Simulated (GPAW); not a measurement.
# diamond-type (Si)₁₋ₓ(Ge)ₓ at x = 1: the Ge K absorption edge, part 2 of 2

Aim: the Ge K edge in diamond-type (Si)₁₋ₓ(Ge)ₓ at x = 1, one member of a composition series.

GPAW 26.7.0; X-ray absorption from dipole matrix elements to empty bands, plane-wave PAW PBE.

So far. Step 2 (Ground state of the crystal): The mesh shows a gap of only 0.09 eV, so the system is treated as a metal and the core electron is put at the Fermi level (neutral cell).

### Step 4. Spectrum with XCH, Ge atom 1

The holes are 8.0 Å apart. In GPAW the data set carries the hole's charge, so charge=0 means a charged cell and charge=-1 a neutral one. The excited electron is kept in the cell, where it fills the lowest empty states and screens the hole. After the field has converged, empty bands are computed with the density fixed and the dipole matrix elements are summed.

The absorber has 4 Ge at 2.45 Å (tetrahedral).

File xas.py:

```python
import numpy as np
from ase import Atoms
from ase.parallel import parprint, paropen
from gpaw import GPAW, PW, FermiDirac, Mixer, MixerDif, setup_paths
from gpaw.test import gen
setup_paths.insert(0, '.')
gen('Ge', name='fch1s', xcname='PBE', corehole=(1, 0, 1), write_xml=True)
from gpaw.mpi import world
world.barrier()

atoms = Atoms('Ge16',
    cell=[[0, 5.658, 5.658],
     [5.658, 0, 5.658],
     [5.658, 5.658, 0]],
    scaled_positions=[[0, 0, 0],
     [0.125, 0.125, 0.125],
     [0, 0, 0.5],
     [0.125, 0.125, 0.625],
     [0, 0.5, 0],
     [0.125, 0.625, 0.125],
     [0, 0.5, 0.5],
     [0.125, 0.625, 0.625],
     [0.5, 0, 0],
     [0.625, 0.125, 0.125],
     [0.5, 0, 0.5],
     [0.625, 0.125, 0.625],
     [0.5, 0.5, 0],
     [0.625, 0.625, 0.125],
     [0.5, 0.5, 0.5],
     [0.625, 0.625, 0.625]],
    pbc=True)
atoms.calc = calc = GPAW(legacy_gpaw=True, mode=PW(400, force_complex_dtype=True), xc='PBE', setups={0: 'fch1s'},
    kpts={'size': (3, 3, 3), 'gamma': True}, occupations=FermiDirac(0.1),
    charge=-1, mixer=Mixer(0.1, 5, 50), maxiter=150,
    convergence={'density': 0.0001, 'eigenstates': 1e-6}, txt='scf.txt')
energy = atoms.get_potential_energy() + calc.get_reference_energy()
ef = calc.get_fermi_level()
out = dict(energy=energy, fermi=ef, forces=atoms.get_forces().tolist())
parprint(f'all-electron energy {energy:.4f} eV, Fermi level {ef:.4f} eV')
ev = np.array([[calc.get_eigenvalues(k, s) for k in range(len(calc.get_ibz_k_points()))] for s in range(calc.get_number_of_spins())])
out['homo'], out['lumo'], out['counts'] = ev[ev < ef].max(), ev[ev > ef].min(), sorted(set((ev < ef).sum((0, 2)).tolist()))
out['filled'] = (ev[:, 0] < ef).sum(1).tolist()

from ase.units import Ha
from gpaw.xas import dipole_matrix_elements
nb = int(calc.get_number_of_electrons() / 2) + 185
top, nb = nb, nb + 8 + nb // 12
nscf = calc.fixed_density(kpts={'size': (4, 4, 4), 'gamma': True}, nbands=nb,
    convergence={'bands': top, 'eigenstates': 5e-3}, maxiter=60, txt='nscf.txt')
cell = atoms.cell.array
ops = [cell.T @ U.T @ np.linalg.inv(cell.T) for U in nscf.wfs.kd.symmetry.op_scc]
E = np.arange(-6, 30, 0.1)
fwhm = np.interp(E, [4, 25], [1.96, 3.5])
Y, X, zero, highest = 0, 0, 1e9, 1e9
for spin in range(nscf.get_number_of_spins()):
    wfs = nscf.wfs
    mine = wfs.bd.get_slice()  # this rank's bands
    A = dipole_matrix_elements(wfs.setups[0])
    eps = np.zeros((wfs.kd.nibzkpts, nb))
    d = np.zeros((3, A.shape[1], wfs.kd.nibzkpts, nb), complex)
    for kpt in wfs.kpt_u:
        if kpt.s == spin and 0 in kpt.P_ani:
            eps[kpt.k, mine] = kpt.eps_n * Ha
            d[:, :, kpt.k, mine] = (kpt.weight * wfs.nspins / 2) ** 0.5 * np.inner(A, kpt.P_ani[0])
    world.sum(eps)
    world.sum(d)
    T = np.einsum('amkn,bmkn->abkn', d, d.conj()).real
    T = sum(np.einsum('ai,ijkn,bj->abkn', R, T, R) for R in ops) / len(ops)
    empty = eps > ef
    zero, highest = min(zero, eps[empty].min()), min(highest, eps[:, top - 1].min())
    lines = [(eps, T, empty)] if spin == 0 else lines + [(eps, T, empty)]
for eps, T, empty in lines:
    f = np.einsum('aakn->akn', T).reshape(3, -1)
    x = eps.ravel() - zero
    w = np.interp(x, E, fwhm) / 2.35482
    g = np.exp(-0.5 * ((E[:, None] - x) / w) ** 2) / (w * (2 * np.pi) ** 0.5)
    Y = Y + (f * empty.ravel()) @ g.T
    X = X + (f * ~empty.ravel()) @ g.T
out.update(E=E.round(2).tolist(), xas=Y.tolist(), xes=X.tolist(), zero=zero, valid=highest - zero, nk=len(eps), nb=nb)
for i in range(0, len(E), 10):
    parprint(f'{E[i]:7.2f}', *(f'{v:10.3e}' for v in Y[:, i]))
import json
with paropen('out.json', 'w') as f:
    json.dump(out, f)
```

Run with:

```sh
OMP_NUM_THREADS=1 mpirun -n 4 gpaw python xas.py
```

Numbers of over 12 decimals in the logs are rounded to 6 here.

The log of the run:

```text
Input parameters:
  charge: -1
  convergence: {density: 0.0001,
                eigenstates: 1e-06}
  kpts: {gamma: True,
         size: (3, 3, 3)}
  maxiter: 150
  mixer: {backend: pulay,
          beta: 0.1,
          method: separate,
          nmaxold: 5,
          weight: 50}
  mode: {ecut: 400.0,
         force_complex_dtype: True,
         name: pw}
  occupations: {fixmagmom: False,
                name: fermi-dirac,
                width: 0.1}
  setups: {0: fch1s}
  xc: PBE

Initialize ...

[... PAW data sets ...]

Reference energy: -902415.191448  # eV

Spin-paired calculation

[... convergence settings ...]
Symmetries present (total): 24
  [... symmetry matrices ...]

27 k-points: 3 x 3 x 3 Monkhorst-Pack grid
4 k-points in the irreducible part of the Brillouin zone
       k-points in crystal coordinates                weights
   0:     0.00000000    0.00000000    0.00000000          1/27
   1:     0.33333333    0.33333333   -0.33333333         12/27
   2:     0.33333333    0.33333333    0.00000000          6/27
   3:     0.33333333    0.33333333    0.33333333          8/27

Wave functions: Plane wave expansion
  Cutoff energy: 400.000 eV
  Number of coefficients (min, max): 6573, 6615
  Pulay-stress correction: 0.000000 eV/Ang^3 (de/decut=0.000000)
  Using FFTW library
  Wavefunction extrapolation:
    Improved wavefunction reuse through dual PAW basis

Occupation numbers: Fermi-Dirac:
  width: 0.1000  # eV

Eigensolver
   Davidson(niter=2)

Densities:
  Coarse grid: 40*40*40 grid
  Fine grid: 80*80*80 grid
  Total Charge: 0.000000

Density mixing:
  Method: separate
  Backend: pulay
  Linear mixing parameter: 0.1
  old densities: 5
  Width of damping distribution: 1.1
  Damping of long wavelength oscillations: 50

[... Hamiltonian set-up ...]
Number of atoms: 16
Number of atomic orbitals: 64
Number of bands in calculation: 43
Number of valence electrons: 65
Bands to converge: occupied

... initialized

Initializing position-dependent things.

Density initialized from atomic densities
Creating initial wave functions:
  43 bands from LCAO basis set

                             Ge

                    Ge   Ge
                      Ge
                Ge
             Ge            Ge
                  Ge
                  Ge
         Ge            Ge
                    Ge
              Ge
           Ge   Ge

       Ge

Atomic positions and initial magnetic moments

Positions:
   0 Ge     0.000000    0.000000    0.000000    ( 0.0000,  0.0000,  0.0000)
   1 Ge     1.414500    1.414500    1.414500    ( 0.0000,  0.0000,  0.0000)
   2 Ge     2.829000    2.829000    0.000000    ( 0.0000,  0.0000,  0.0000)
   3 Ge     4.243500    4.243500    1.414500    ( 0.0000,  0.0000,  0.0000)
   4 Ge     2.829000    0.000000    2.829000    ( 0.0000,  0.0000,  0.0000)
   5 Ge     4.243500    1.414500    4.243500    ( 0.0000,  0.0000,  0.0000)
   6 Ge     5.658000    2.829000    2.829000    ( 0.0000,  0.0000,  0.0000)
[...]
13 Ge     4.243500    4.243500    7.072500    ( 0.0000,  0.0000,  0.0000)
  14 Ge     5.658000    5.658000    5.658000    ( 0.0000,  0.0000,  0.0000)
  15 Ge     7.072500    7.072500    7.072500    ( 0.0000,  0.0000,  0.0000)

Unit cell:
           periodic     x           y           z      points  spacing
  1. axis:    yes    0.000000    5.658000    5.658000    40     0.1633
  2. axis:    yes    5.658000    0.000000    5.658000    40     0.1633
  3. axis:    yes    5.658000    5.658000    0.000000    40     0.1633

  Lengths:   8.001620   8.001620   8.001620
  Angles:   60.000000  60.000000  60.000000

Effective grid spacing dv^(1/3) = 0.1782

iter:   1   -83.801476
iter:   2   -82.009286   -1.93  -0.83
iter:   3   -80.806610   -1.66  -0.89
iter:   4   -80.762326   -2.55  -1.06
iter:   5   -80.719116   -2.87  -1.37
iter:   6   -80.716951   -3.62  -2.19
iter:   7   -80.715271c  -4.84  -2.26
iter:   8   -80.715724c  -4.05  -2.49
iter:   9   -80.714562c  -4.71  -2.72
iter:  10   -80.714555c  -6.31c -3.30
iter:  11   -80.714596c  -6.37c -3.37
iter:  12   -80.714581c  -6.83c -3.58
iter:  13   -80.714570c  -7.30c -3.82
iter:  14   -80.714571c  -8.37c -4.03c

Converged after 14 iterations.

Dipole moment: (-25.896285, -25.896285, -25.896285) |e|*Ang

Energy contributions relative to reference atoms: (reference = -902415.191448)

Kinetic:       +233.597270
Potential:     -211.955953
External:        +0.000000
XC:            -102.337289
Entropy (-ST):   -0.062195
Local:           +0.012498
SIC:             +0.000000
--------------------------
Free energy:    -80.745668
Extrapolated:   -80.714571

Showing only first 2 kpts
 Kpt  Band  Eigenvalues  Occupancy
  0    30      5.91376    1.96815
  0    31      5.91376    1.96815
  0    32      5.91376    1.96815
  0    33      6.14404    1.72134

  1    30      4.12772    2.00000
  1    31      5.23448    1.99996
  1    32      7.04724    0.00148
[...]
Fermi level: 6.32613

No gap
No difference between direct/indirect transitions

Forces in eV/Ang:
  0 Ge   -0.00000    0.00000   -0.00000
  1 Ge    0.29866    0.29866    0.29866
  2 Ge    0.00000   -0.00000   -0.23516
  3 Ge   -0.29866   -0.29866    0.29866
  4 Ge   -0.00000   -0.23516    0.00000
  5 Ge   -0.29866    0.29866   -0.29866
  6 Ge    0.23516    0.00000   -0.00000
[...]
13 Ge    0.02866    0.02866   -0.02866
 14 Ge   -0.00000    0.00000    0.00000
 15 Ge   -0.02866   -0.02866   -0.02866
Scalar-relativistic atomic PBE calculation for Ge (Germanium, Z=32)
Core hole in 1s state (1s occupation: 1.0)
600 radial gridpoints.
|------------------------------------------------|
|------------------------------------------------|
[... the atom generator's iteration count ...]

Energy contributions:
-------------------------
Kinetic:    +1713.746701
XC:           -69.814674
Potential:  -3332.586314
-------------------------
Total:      -1688.654287

state      eigenvalue         ekin         rmax
-----------------------------------------------
1s^1.0 :  -416.879687   525.010411        0.031
2s^2.0 :   -53.886163   104.340762        0.173
2p^6.0 :   -48.156408   102.902326        0.137
3s^2.0 :    -7.191031    24.157194        0.528
3p^6.0 :    -5.260856    22.047522        0.522
3d^10.0:    -1.872659    17.140986        0.476
4s^2.0 :    -0.845500     3.179365        1.614
4p^2.0 :    -0.491959     2.136350        1.903
-----------------------------------------------
(units: Bohr and Hartree)

Generating PAW setup
Kinetic energy of the core from tauc = 1720.269442437888
Cutoffs:
rc(s)=1.900
rc(p)=1.900
rc(d)=1.900
rc(vbar)=1.710
rc(comp)=1.900
rc(nct)=1.900

Kinetic energy of the core states: 1703.115271
Charge: 1.0
Core electrons: 27.0
Valence electrons: 4.0
Pseudo-core charge: 1.583974
Shape function alpha=2.770
Pseudo-electron charge 5.962173
state    eigenvalue         norm
--------------------------------
4s(2) :    -0.845500     1.164902
*s    :     0.154500
4p(2) :    -0.491959     1.024197
*p    :     0.508041
*d    :     0.000000
--------------------------------

Diagonalizing with gridspacing h=0.050

state   all-electron     PAW
-------------------------------
4s:      -0.845500    -0.845875
4p:      -0.491959    -0.492291
*d:                   -0.121656
*f:                   -0.021492
-------------------------------
all-electron energy -902495.9060 eV, Fermi level 6.3261 eV
[...]
27.00  1.162e-07  1.162e-07  1.162e-07
  28.00  9.999e-08  9.999e-08  9.999e-08
  29.00  8.590e-08  8.590e-08  8.590e-08
```

The job ended after 78 s (4 MPI ranks of Arm Neoverse V2, shared host; peak memory 0.46 GiB).

The Ge K spectrum, Ge atom 1, excited-electron core hole (neutral cell) (energy from the lowest empty level; intensity scaled to a mean of 1 over the first 20 eV):

| E (eV) | intensity |
| --- | --- |
| -2.0 | 0.02 |
| -1.5 | 0.07 |
| -1.0 | 0.20 |
| -0.5 | 0.46 |
| 0.0 | 0.78 |
| 0.5 | 1.06 |
| 1.0 | 1.22 |
| 1.5 | 1.29 |
| 2.0 | 1.37 |
| 2.5 | 1.50 |
| 3.0 | 1.61 |
| 3.5 | 1.60 |
| 4.0 | 1.45 |
| 4.5 | 1.25 |
| 5.0 | 1.12 |
| 5.5 | 1.09 |
| 6.0 | 1.09 |
| 6.5 | 1.07 |
| 7.0 | 1.02 |
| 7.5 | 0.99 |
| 8.0 | 1.00 |
| 8.5 | 1.05 |
| 9.0 | 1.09 |
| 9.5 | 1.12 |
| 10.0 | 1.12 |
| 10.5 | 1.10 |
| 11.0 | 1.06 |
| 11.5 | 0.99 |
| 12.0 | 0.91 |
| 12.5 | 0.83 |
| 13.0 | 0.76 |
| 13.5 | 0.69 |
| 14.0 | 0.64 |
| 14.5 | 0.62 |
| 15.0 | 0.61 |
| 15.5 | 0.64 |
| 16.0 | 0.69 |
| 16.5 | 0.75 |
| 17.0 | 0.79 |
| 17.5 | 0.81 |
| 18.0 | 0.80 |
| 18.5 | 0.77 |
| 19.0 | 0.76 |
| 19.5 | 0.76 |
| 20.0 | 0.77 |
| 20.5 | 0.80 |
| 21.0 | 0.81 |
| 21.5 | 0.81 |
| 22.0 | 0.80 |
| 22.5 | 0.80 |
| 23.0 | 0.80 |
| 23.5 | 0.83 |
| 24.0 | 0.87 |
| 24.5 | 0.91 |
| 25.0 | 0.95 |
| 25.5 | 0.97 |
| 26.0 | 0.96 |

Main maxima below 25 eV (height): 3.2 eV (1.63), 9.8 eV (1.12) and 17.4 eV (0.81). A K edge sees empty p states on the absorber.

The energy difference (zero at 11138 eV) isn't read as a photon energy: for so heavy an absorber the terms left out (the hole's spin, the functional's error) amount to tens of eV or more.

### Step 5. What came out

```json
{
  "absorber and edge": "Ge K, atom 1 of the ground-state input (counted from 1)",
  "surroundings": "4 Ge at 2.45 Å (tetrahedral)",
  "highest intensity below 24 eV": "3.2 eV above the zero, height 1.63"
}
```

What this shows: The Ge K edge of atom 1, with 4 Ge at 2.45 Å (tetrahedral), has its highest intensity of the first 24 eV at 3.2 eV above the zero, 1.6 times the mean level of the first 20 eV (Gaussian full width 1.96 eV up to 4 eV, rising linearly to 3.5 eV at 25 eV). The script folds with a Gaussian, whereas the core hole's own line is a Lorentzian, so the onset is too steep and the first peak too high. The unit cell's mesh shows no gap over 0.35 eV. That is right for a metallic compound; for a small-gap or correlated insulator it would be the fault of the functional or of the assumed magnetic order, and the hole would be screened too well.

[Banner, clock and machine lines of the logs are left out without a mark of their own.]

[Logs are printed without paths, hosts, clocks, repeated set-up lines and the standing remarks that a program may print on its own settings, such as how far it seeks lower states.]

[Hosts, paths, dates, database ids (printed as entryN), source tags and the programs' standing remarks are cut or masked in the printed files.]

[Lists of maxima count a maximum above −3 eV only where it reaches 4 % of the highest in the window and stands out from its surroundings by 2 % of it (1.5 % where it reaches 55 %); shoulders and weaker maxima are passed over, and of the rest the first, up to two pre-edge ones and the few strongest are named.]
